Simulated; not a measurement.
# Thickness series of a NbC/AlN/NbC junction, part 4 of 6

Aim: the conductance of NbC/AlN/NbC junctions as the barrier thickens. Both electrodes are NbC rock salt(111); the barrier is AlN wurtzite(0001) (whole bilayers). In the first transport cell, after relaxation, the nearest pair of electrode and barrier is C–N at 3.19 Å, at a slant, too long for a bond, at the lower face and C–Al at 2.06 Å, along the normal, at the upper one. A gap without bonds adds to the barrier. All share a net of side 3.182 Å, which strains the lower electrode by +0.0 % and the barrier by +1.7 %, against typed lattice constants near PBE's. The first steps treat the bulk electrodes alone.

PBE DFT, plane waves, PAW files (the session's first sound run).

So far, transmission at the Fermi level (a spin, zone mean): step 4 (the open system: T(E)) 0.0182. Also channels of the lower lead: step 4 1.33.

## 5. Conductance, atomic planes in the barrier 4, gap between the electrodes 7.47 Å

Level of this step: PBE DFT, plane waves, PAW files; ballistic transmission by layer matching between semi-infinite leads.

System of this step: NbC/AlN/NbC. The cell holds 34 atoms: 16 C, 14 Nb, 2 N and 2 Al. Its edges and angles: a = 3.182 Å, b = 3.182 Å, c = 57.045 Å, α = 90.0°, β = 90.0°, γ = 120.0°. Regions: left electrode, 15 atoms (8 C and 7 Nb); barrier, 4 atoms (2 N and 2 Al); right electrode, 15 atoms (8 C and 7 Nb). Vacuum lies along c.

The conductance needs T(E) within ten thermal energies of the Fermi level, on steps under 1.5 kT, and a finer mesh (30×30), since the current can rest on few wavevectors.

input.yaml

```yaml
crystal:
  lattice:
    - [3.182, 0.0, 0.0]
    - [-1.591, 2.7556928348, 0.0]
    - [0.0, 0.0, 57.0446179697]
  atoms:
    - { symbol: C, position: [0.66666667, 0.33333333, 0.1227109629] }
    - { symbol: Nb, position: [0.0, 0.0, 0.1453526392] }
    - { symbol: C, position: [0.33333333, 0.66666667, 0.1679943154] }
    - { symbol: Nb, position: [0.66666667, 0.33333333, 0.1906359916] }
    - { symbol: C, position: [0.0, 0.0, 0.2132776679] }
    - { symbol: Nb, position: [0.33333333, 0.66666667, 0.2359193441] }
    - { symbol: C, position: [0.66666667, 0.33333333, 0.2585610204] }
    - { symbol: Nb, position: [0.0, 0.0, 0.2812026966] }
    - { symbol: C, position: [0.33333333, 0.66666667, 0.3038443729] }
    - { symbol: Nb, position: [0.66666667, 0.33333333, 0.3264860491] }
    - { symbol: C, position: [0.0, 0.0, 0.3491277254] }
    - { symbol: Nb, position: [0.33333333, 0.66666667, 0.3717694016] }
    - { symbol: C, position: [0.66666667, 0.33333333, 0.3944110778] }
    - { symbol: Nb, position: [0.0, 0.0, 0.4170527541] }
    - { symbol: C, position: [0.33333333, 0.66666667, 0.4342693522] }
    - { symbol: "N", position: [0.66666667, 0.33333333, 0.4798869319] }
    - { symbol: Al, position: [0.0, 0.0, 0.4844834746] }
    - { symbol: "N", position: [0.0, 0.0, 0.5196557296] }
    - { symbol: Al, position: [0.66666667, 0.33333333, 0.5291010233] }
    - { symbol: C, position: [0.66666667, 0.33333333, 0.5652830329] }
    - { symbol: Nb, position: [0.0, 0.0, 0.5829472459] }
    - { symbol: C, position: [0.33333333, 0.66666667, 0.6055889222] }
    - { symbol: Nb, position: [0.66666667, 0.33333333, 0.6282305984] }
    - { symbol: C, position: [0.0, 0.0, 0.6508722746] }
    - { symbol: Nb, position: [0.33333333, 0.66666667, 0.6735139509] }
    - { symbol: C, position: [0.66666667, 0.33333333, 0.6961556271] }
    - { symbol: Nb, position: [0.0, 0.0, 0.7187973034] }
    - { symbol: C, position: [0.33333333, 0.66666667, 0.7414389796] }
    - { symbol: Nb, position: [0.66666667, 0.33333333, 0.7640806559] }
    - { symbol: C, position: [0.0, 0.0, 0.7867223321] }
    - { symbol: Nb, position: [0.33333333, 0.66666667, 0.8093640084] }
    - { symbol: C, position: [0.66666667, 0.33333333, 0.8320056846] }
    - { symbol: Nb, position: [0.0, 0.0, 0.8546473608] }
    - { symbol: C, position: [0.33333333, 0.66666667, 0.8772890371] }
kpoints:
  mp_grid: { grid: [12, 12, 1] }
scf:
  occupations: { method: fermi_dirac, width: 0.1 }
  max_iter: 150
hamiltonian:
  xc: pbe
output:
  transmission:
    kmesh: [30, 30]
    e_range: [-0.26, 0.27]
    de: 0.0375
    leads: [[6, 8], [26, 28]]
```

On the command line:

```
$ dft run input.yaml --threads 4 --pin off --max-ram 10240MiB --backend cpu --events-out ev --progress --plain --runs-dir out
```

Numbers of over 12 decimals in the logs are rounded to 6 here.

Log:

```text
[...]
Crystal: 34 atoms, lattice volume = 500.202 Å³
Basis set: ecut = 420 eV, 9863 PW (Γ)
Bands: 165, of which v1, the nominal top of the filled ones, is band 131 counted from 1 (130 counted from 0)
Symmetry: 6 space group operations
[...]
k-points: 19 of 144 (time reversal used)
[...]
SCF iter   1: F=—  HF=-69598.175809 eV  |F-HF|=—  |Δ(HF+E_count)|=         —  Δρ=1.74e-2  dr2=1.58e2  ethr=1.77e-3  ⟨swp⟩=7.5  Hψ=15026  notcnv=0  defer=4
[...]
SCF iter  12: F=-69597.304321 eV  HF=-69597.304322 eV  |F-HF|=5.29e-8  |Δ(HF+E_count)|=   7.36e-8  Δρ=2.94e-6  dr2=9.04e-8  ethr=3.82e-11  ⟨swp⟩=8.2  Hψ=11747  notcnv=0
SCF 1 converged in 12 iterations: F = -69597.304321 eV  dr2 = 9.04e-8
[...]
transmission: 431 of 4277 steps passed
transmission: 858 of 4277 steps passed
[...]
transmission: 4277 of 4277 steps passed
SCF converged after 12 iterations
Free energy (F): -69597.304321 eV
[...]
Internal energy: -69596.789372 eV  (E = F + TS)
E sigma→0 (E₀):  -69597.046847 eV
Entropy (-TS):   -0.514949 eV (-15.146 meV/atom)
Fermi energy:    10.793464 eV
[...]
--- Band table (eV; the first three rows and the last of 19) ---
  k-point 0: bands = [... 127 lower, 10.3020, 10.3416, 10.3416, 10.7427, 10.7852, 10.7852, 10.8400, 10.8400, ... 30 higher]
  k-point 1: bands = [... 127 lower, 10.3229, 10.3584, 10.4705, 10.6324, 10.7222, 10.9905, 11.0338, 11.0415, ... 30 higher]
  k-point 2: bands = [... 127 lower, 10.0937, 10.1971, 10.4007, 10.4134, 10.6975, 10.7522, 10.8646, 10.9595, ... 30 higher]
  k-point 18: bands = [... 127 lower, 10.6413, 11.6251, 11.6284, 11.6321, 11.6343, 11.6454, 11.6457, 12.0087, ... 30 higher]
--- Transmission ---
  basis      : 85 plane waves across, 47 finite elements along
  points     : 91, standing for a mesh of 30 x 30
  filling    : by the input's occupations and mesh, since the crystals that have channels conduct as metals do. If one of these is a semiconductor, that mesh has misplaced its level
[...]
filled         : 5.6 meV over the level at which it is neutral
    channels       : 1.273333e0 a spin
    conductance    : 1.1186e15 S/m² at 300 K; may be off by some 0.0 % by where its bands' edges are placed, 4.0 % from the k-mesh, 0.0 % from the distance to neutral
    slowest decay  : 0.1748 /Å at (0.3333, 0.3000)
[...]
filled         : 1.1 meV under the level at which it is neutral
    channels       : 1.286667e0 a spin
[...]
slowest decay  : 0.1774 /Å at (0.3333, 0.3000)
  junction   : crystal 0 to crystal 1, 15.93 to 40.89 Å
    transmission   : 3.062606e-1 a spin
    conductance    : 2.7496e14 S/m² at 300 K (2.6881e14 on every other point, 2.7792e14 on every other energy)
    error estimate : 1.1 % from the energy spacing and 0.3 % from band edges of the leads and from resonances (wavevectors taken as independent; lower de), 4.3 % from the k-mesh, 66.7 % from the steps of its leads' Hamiltonians or their offsets (lay more layers), 1.8 % from the distance to neutral
    resistance     : 2.7423e-3 Ω µm² beyond half of each lead's own
```

The job ended after 3.2 min (4 threads of Arm Neoverse V1, shared host; peak memory 2.5 GiB).

This step gave:

* free energy: -69597.3043 eV
* Fermi energy: 10.79 eV
* transmission at the Fermi level (a spin, zone mean): 0.3063
* channels of the lower lead: 1.273
* channels of the upper lead: 1.287
* ballistic conductance of the lower lead: 1.12e15 S/m²
* potential step in the upper lead: 13.7 meV
* ballistic conductance of the upper lead: 1.12e15 S/m²
* junction conductance: 2.75e14 S/m²
* error estimates by source, in the log's order: 1.1, 0.3, 4.3, 66.7, 1.8 %
* resistance-area product beyond the leads: 0.002742 Ω um²

One spin. Transmission, zone mean against energy, zero at the Fermi level:

| energy (eV) | transmission, zone mean |
| --- | --- |
| -0.260 | 0.228 |
| -0.223 | 0.270 |
| -0.185 | 0.311 |
| -0.147 | 0.351 |
| -0.110 | 0.387 |
| -0.072 | 0.386 |
| -0.035 | 0.348 |
| 0.003 | 0.306 |
| 0.040 | 0.278 |
| 0.077 | 0.223 |
| 0.115 | 0.154 |
| 0.152 | 0.114 |
| 0.190 | 0.0903 |
| 0.228 | 0.0753 |
| 0.265 | 0.0654 |

One spin. Open channels, zone mean against energy, zero at the Fermi level:

| energy (eV) | lower lead | upper lead |
| --- | --- | --- |
| -0.260 | 1.13 | 1.13 |
| -0.223 | 1.13 | 1.13 |
| -0.185 | 1.12 | 1.12 |
| -0.147 | 1.21 | 1.21 |
| -0.110 | 1.25 | 1.25 |
| -0.072 | 1.25 | 1.25 |
| -0.035 | 1.26 | 1.25 |
| 0.003 | 1.27 | 1.29 |
| 0.040 | 1.26 | 1.26 |
| 0.077 | 1.27 | 1.27 |
| 0.115 | 1.27 | 1.27 |
| 0.152 | 1.27 | 1.27 |
| 0.190 | 1.29 | 1.27 |
| 0.228 | 1.35 | 1.3 |
| 0.265 | 1.39 | 1.38 |

Transmission over k1 and k2. At 0.0025 eV from the Fermi level.

Ten even steps from '_' (0.000) to '@' (0.966), each cell a mean:
```
::::::----==++######**==----::::::--::..::..______..::..::--
--::::::----==##@@@@@@**==--::::::--::....______________..::
------::::::--++%%++++%%++--::::::------::..____________..::
======----::--++##::..::****--::::--======::______________..
--**##++======++**::____..==++======++**##++::______________
--##@@@@##****++--....______----++****##@@@@**--..________..
--**@@@@==::......--==::__::==__--....::--##@@##==::..__..::
--==**####::______==..__________--::____..--@@##++==--....::
------==++**--______..____________..______::##++==------::::
::::::----==**--__==..________________::--..**++------::::::
..::::::::::--**--::..______..==________::..==++--::::::::::
::::::::::::--++**..++..________________..++..++++----::::::
--::::------==++##::__..________________....__..==**==------
--::..::--==++**%%--______::..__________..::____..==##**++==
==::......--++##@@**::....__++..--..__..--==____..::==@@%%**
--..______..::==%%@@##**++++==::--..__..::..--==++++##@@@@**
--______________--**%%**++++++++++::______..**++++++++**%%**
--..______________--++++==------==**==....::##++------====++
--::______________..::------::::::==****--==%%++--::::::----
--::..______________....----::::::--==**@@@@@@**==--::::::--
::::........______......::--::::::----++##%%%%##++==--::::::
..::--::------::::----::::--::..::------======--====----::::
```
Columns: k1 (b1) from -0.5 to 0.467; rows upwards: k2 (b2) from -0.5 to 0.467.

G = 2.7e14 S/m² (1/G = 0.00364 Ω µm²). The largest error estimate is 67 %, from the leads' potential steps. In the worse lead the potential repeats within 64 meV, which the program flags as too much for a lead, so G carries that doubt. By hand, Landauer's formula with T at one energy: G = (e²/h) ΣT / A = 3.874e-5 S × 0.613 / 8.769 Å² = 2.7e14 S/m², with T summed over both spins. The printed value averages T over the Fermi window and is 1.0 times this.

## 6. Conductance on a fine mesh, 38 atoms

System of this step: NbC/AlN/NbC. The cell holds 38 atoms: 16 C, 14 Nb, 4 N and 4 Al. Cell: a = 3.182 Å, b = 3.182 Å, c = 61.908 Å, α = 90.0°, β = 90.0°, γ = 120.0°. Regions: left electrode, 15 atoms (8 C and 7 Nb); barrier, 8 atoms (4 N and 4 Al); right electrode, 15 atoms (8 C and 7 Nb). Vacuum lies along c.

Barrier layers are added or taken out in the middle, and the relaxed faces stay.

input.yaml

```yaml
crystal:
  lattice:
    - [3.182, 0.0, 0.0]
    - [-1.591, 2.7556928348, 0.0]
    - [0.0, 0.0, 61.9079142359]
  atoms:
    - { symbol: C, position: [0.66666667, 0.33333333, 0.1130711652] }
    - { symbol: Nb, position: [0.0, 0.0, 0.1339341807] }
    - { symbol: C, position: [0.33333333, 0.66666667, 0.1547971961] }
    - { symbol: Nb, position: [0.66666667, 0.33333333, 0.1756602116] }
    - { symbol: C, position: [0.0, 0.0, 0.1965232271] }
    - { symbol: Nb, position: [0.33333333, 0.66666667, 0.2173862425] }
    - { symbol: C, position: [0.66666667, 0.33333333, 0.238249258] }
    - { symbol: Nb, position: [0.0, 0.0, 0.2591122734] }
    - { symbol: C, position: [0.33333333, 0.66666667, 0.2799752889] }
    - { symbol: Nb, position: [0.66666667, 0.33333333, 0.3008383043] }
    - { symbol: C, position: [0.0, 0.0, 0.3217013198] }
    - { symbol: Nb, position: [0.33333333, 0.66666667, 0.3425643352] }
    - { symbol: C, position: [0.66666667, 0.33333333, 0.3634273507] }
    - { symbol: Nb, position: [0.0, 0.0, 0.3842903662] }
    - { symbol: C, position: [0.33333333, 0.66666667, 0.400154481] }
    - { symbol: "N", position: [0.66666667, 0.33333333, 0.4421884833] }
    - { symbol: Al, position: [0.0, 0.0, 0.4464239356] }
    - { symbol: "N", position: [0.0, 0.0, 0.478833166] }
    - { symbol: Al, position: [0.66666667, 0.33333333, 0.4860972517] }
    - { symbol: "N", position: [0.66666667, 0.33333333, 0.5176776478] }
    - { symbol: Al, position: [0.0, 0.0, 0.5260064344] }
    - { symbol: "N", position: [0.0, 0.0, 0.5573901053] }
    - { symbol: Al, position: [0.66666667, 0.33333333, 0.5660934056] }
    - { symbol: C, position: [0.66666667, 0.33333333, 0.5994330673] }
    - { symbol: Nb, position: [0.0, 0.0, 0.6157096338] }
    - { symbol: C, position: [0.33333333, 0.66666667, 0.6365726493] }
    - { symbol: Nb, position: [0.66666667, 0.33333333, 0.6574356648] }
    - { symbol: C, position: [0.0, 0.0, 0.6782986802] }
    - { symbol: Nb, position: [0.33333333, 0.66666667, 0.6991616957] }
    - { symbol: C, position: [0.66666667, 0.33333333, 0.7200247111] }
    - { symbol: Nb, position: [0.0, 0.0, 0.7408877266] }
    - { symbol: C, position: [0.33333333, 0.66666667, 0.761750742] }
    - { symbol: Nb, position: [0.66666667, 0.33333333, 0.7826137575] }
    - { symbol: C, position: [0.0, 0.0, 0.8034767729] }
    - { symbol: Nb, position: [0.33333333, 0.66666667, 0.8243397884] }
    - { symbol: C, position: [0.66666667, 0.33333333, 0.8452028039] }
    - { symbol: Nb, position: [0.0, 0.0, 0.8660658193] }
    - { symbol: C, position: [0.33333333, 0.66666667, 0.8869288348] }
kpoints:
  mp_grid: { grid: [12, 12, 1] }
scf:
  occupations: { method: fermi_dirac, width: 0.1 }
  max_iter: 150
hamiltonian:
  xc: pbe
output:
  transmission:
    kmesh: [30, 30]
    e_range: [-0.26, 0.27]
    de: 0.0375
    leads: [[6, 8], [30, 32]]
```

Log:

```text
[...]
Crystal: 38 atoms, lattice volume = 542.847 Å³
Basis set: ecut = 420 eV, 10695 PW (Γ)
Bands: 177, of which v1, the nominal top of the filled ones, is band 139 counted from 1 (138 counted from 0)
Symmetry: 6 space group operations
[...]
k-points: 19 of 144 (time reversal used)
[...]
SCF iter   1: F=—  HF=-71447.116500 eV  |F-HF|=—  |Δ(HF+E_count)|=         —  Δρ=1.88e-2  dr2=3.95e2  ethr=1.77e-3  ⟨swp⟩=8.1  Hψ=16048  notcnv=0  defer=10
[...]
SCF iter  17: F=-71445.737094 eV  HF=-71445.737094 eV  |F-HF|=1.75e-8  |Δ(HF+E_count)|=   3.38e-9  Δρ=1.18e-6  dr2=2.08e-8  ethr=3.60e-11  ⟨swp⟩=9.1  Hψ=10521  notcnv=0
SCF 1 converged in 17 iterations: F = -71445.737094 eV  dr2 = 2.08e-8
[...]
transmission: 485 of 4823 steps passed
transmission: 966 of 4823 steps passed
[...]
transmission: 4823 of 4823 steps passed
SCF converged after 17 iterations
Free energy (F): -71445.737094 eV
[...]
Internal energy: -71445.218895 eV  (E = F + TS)
E sigma→0 (E₀):  -71445.477995 eV
Entropy (-TS):   -0.518199 eV (-13.637 meV/atom)
Fermi energy:    10.545173 eV
[...]
--- Band table (eV; the first three rows and the last of 19) ---
  k-point 0: bands = [... 135 lower, 10.0929, 10.0929, 10.2237, 10.4958, 10.5393, 10.5393, 10.5910, 10.5910, ... 34 higher]
  k-point 1: bands = [... 135 lower, 10.0756, 10.1097, 10.3524, 10.3948, 10.5406, 10.7439, 10.7850, 10.7885, ... 34 higher]
  k-point 2: bands = [... 135 lower, 9.8579, 9.9556, 10.1522, 10.1648, 10.4700, 10.5494, 10.6616, 10.7117, ... 34 higher]
  k-point 18: bands = [... 135 lower, 10.3874, 11.3763, 11.3787, 11.3830, 11.3857, 11.3967, 11.3972, 11.7588, ... 34 higher]
--- Transmission ---
  basis      : 85 plane waves across, 53 finite elements along
  points     : 91, standing for a mesh of 30 x 30
[...]
filled         : 5.6 meV over the level at which it is neutral
    channels       : 1.273333e0 a spin
[...]
slowest decay  : 0.1748 /Å at (0.3333, 0.3000)
[...]
filled         : 1.9 meV under the level at which it is neutral
    channels       : 1.286667e0 a spin
[...]
slowest decay  : 0.1776 /Å at (0.3333, 0.3000)
  junction   : crystal 0 to crystal 1, 15.93 to 45.75 Å
    transmission   : 1.719615e-2 a spin
[...]
resistance     : 5.6615e-2 Ω µm² beyond half of each lead's own
```

Run time: 4.1 min. Hardware: 4 threads; peak memory 2.8 GiB; 15 min of CPU time.

This step gave:

```yaml
free_energy: -71445.7371 eV
fermi_energy: 10.55 eV
transmission_at_the_fermi_level_a_spin_zone_mean: 0.01720
potential_step_in_the_upper_lead: 14.9 meV
junction_conductance: 1.74e13 S/m²
error_estimates_by_source_in_the_log_s_order: 3.2, 1.2, 15.3, 140, 1.7 %
resistance_area_product_beyond_the_leads: 0.05661 Ω um²
```

One spin. Transmission, zone mean against energy, zero at the Fermi level:

| energy (eV) | transmission, zone mean |
| --- | --- |
| -0.260 | 0.0455 |
| -0.223 | 0.0528 |
| -0.185 | 0.0409 |
| -0.147 | 0.0338 |
| -0.110 | 0.0332 |
| -0.072 | 0.0252 |
| -0.035 | 0.0218 |
| 0.003 | 0.0172 |
| 0.040 | 0.0160 |
| 0.077 | 0.0255 |
| 0.115 | 0.0131 |
| 0.152 | 0.00484 |
| 0.190 | 0.00392 |
| 0.228 | 0.00341 |
| 0.265 | 0.00313 |

One spin. Table of open channels, zone mean by energy, zero at the Fermi level:

| energy (eV) | lower lead | upper lead |
| --- | --- | --- |
| -0.260 | 1.13 | 1.13 |
| -0.223 | 1.13 | 1.13 |
| -0.185 | 1.12 | 1.12 |
| -0.147 | 1.21 | 1.21 |
| -0.110 | 1.25 | 1.25 |
| -0.072 | 1.25 | 1.25 |
| -0.035 | 1.26 | 1.25 |
| 0.003 | 1.27 | 1.29 |
| 0.040 | 1.26 | 1.25 |
| 0.077 | 1.27 | 1.27 |
| 0.115 | 1.27 | 1.27 |
| 0.152 | 1.27 | 1.27 |
| 0.190 | 1.29 | 1.27 |
| 0.228 | 1.35 | 1.3 |
| 0.265 | 1.39 | 1.38 |

Transmission over k1 and k2. At 0.0025 eV from the Fermi level.

Values, 12 rows by 16 columns, each cell a mean:
```
0.001 0.000 0.002 0.009 0.034 0.023 0.003 0.001 0.000 0.003 0.006 0.008 0.003 0.006 0.007 0.004
0.006 0.001 0.002 0.006 0.013 0.007 0.007 0.006 0.002 0.001 0.007 0.008 0.001 0.000 0.002 0.009
0.018 0.015 0.009 0.036 0.034 0.002 0.002 0.021 0.044 0.010 0.011 0.022 0.007 0.001 0.001 0.003
0.018 0.034 0.007 0.006 0.006 0.002 0.005 0.005 0.008 0.005 0.005 0.024 0.024 0.011 0.007 0.009
0.004 0.003 0.008 0.005 0.001 0.024 0.165 0.150 0.107 0.043 0.001 0.005 0.009 0.003 0.004 0.004
0.000 0.001 0.004 0.033 0.023 0.021 0.154 0.056 0.125 0.142 0.030 0.009 0.046 0.005 0.001 0.001
0.002 0.002 0.001 0.010 0.020 0.002 0.048 0.134 0.089 0.100 0.136 0.004 0.014 0.015 0.002 0.001
0.008 0.006 0.007 0.008 0.014 0.001 0.001 0.019 0.075 0.134 0.040 0.002 0.001 0.003 0.012 0.008
0.012 0.005 0.005 0.010 0.032 0.022 0.007 0.019 0.023 0.002 0.001 0.006 0.030 0.010 0.020 0.036
0.011 0.002 0.000 0.000 0.007 0.013 0.004 0.009 0.030 0.011 0.002 0.006 0.034 0.011 0.003 0.009
0.006 0.006 0.003 0.000 0.003 0.008 0.004 0.001 0.001 0.003 0.011 0.023 0.013 0.002 0.001 0.001
0.001 0.004 0.009 0.009 0.009 0.011 0.005 0.001 0.000 0.002 0.008 0.025 0.021 0.008 0.003 0.001
```
Columns: k1 (b1) from -0.5 to 0.467; rows upwards: k2 (b2) from -0.5 to 0.467.

G = 1.7e13 S/m² (1/G = 0.0575 Ω µm²), 0.063 times the step before of this kind. The largest error estimate is 140 %, from the leads' potential steps. In the worse lead the potential repeats within 64 meV, which the program flags as too much for a lead, so G carries that doubt.

[end of part 4 of 6]

[Logs are printed without paths, hosts, clocks, repeated set-up lines and the standing remarks that a program may print on its own settings, such as how far it seeks lower states.]

[Hosts, paths, dates, database ids (printed as entryN), source tags and the programs' standing remarks are cut or masked in the printed files.]
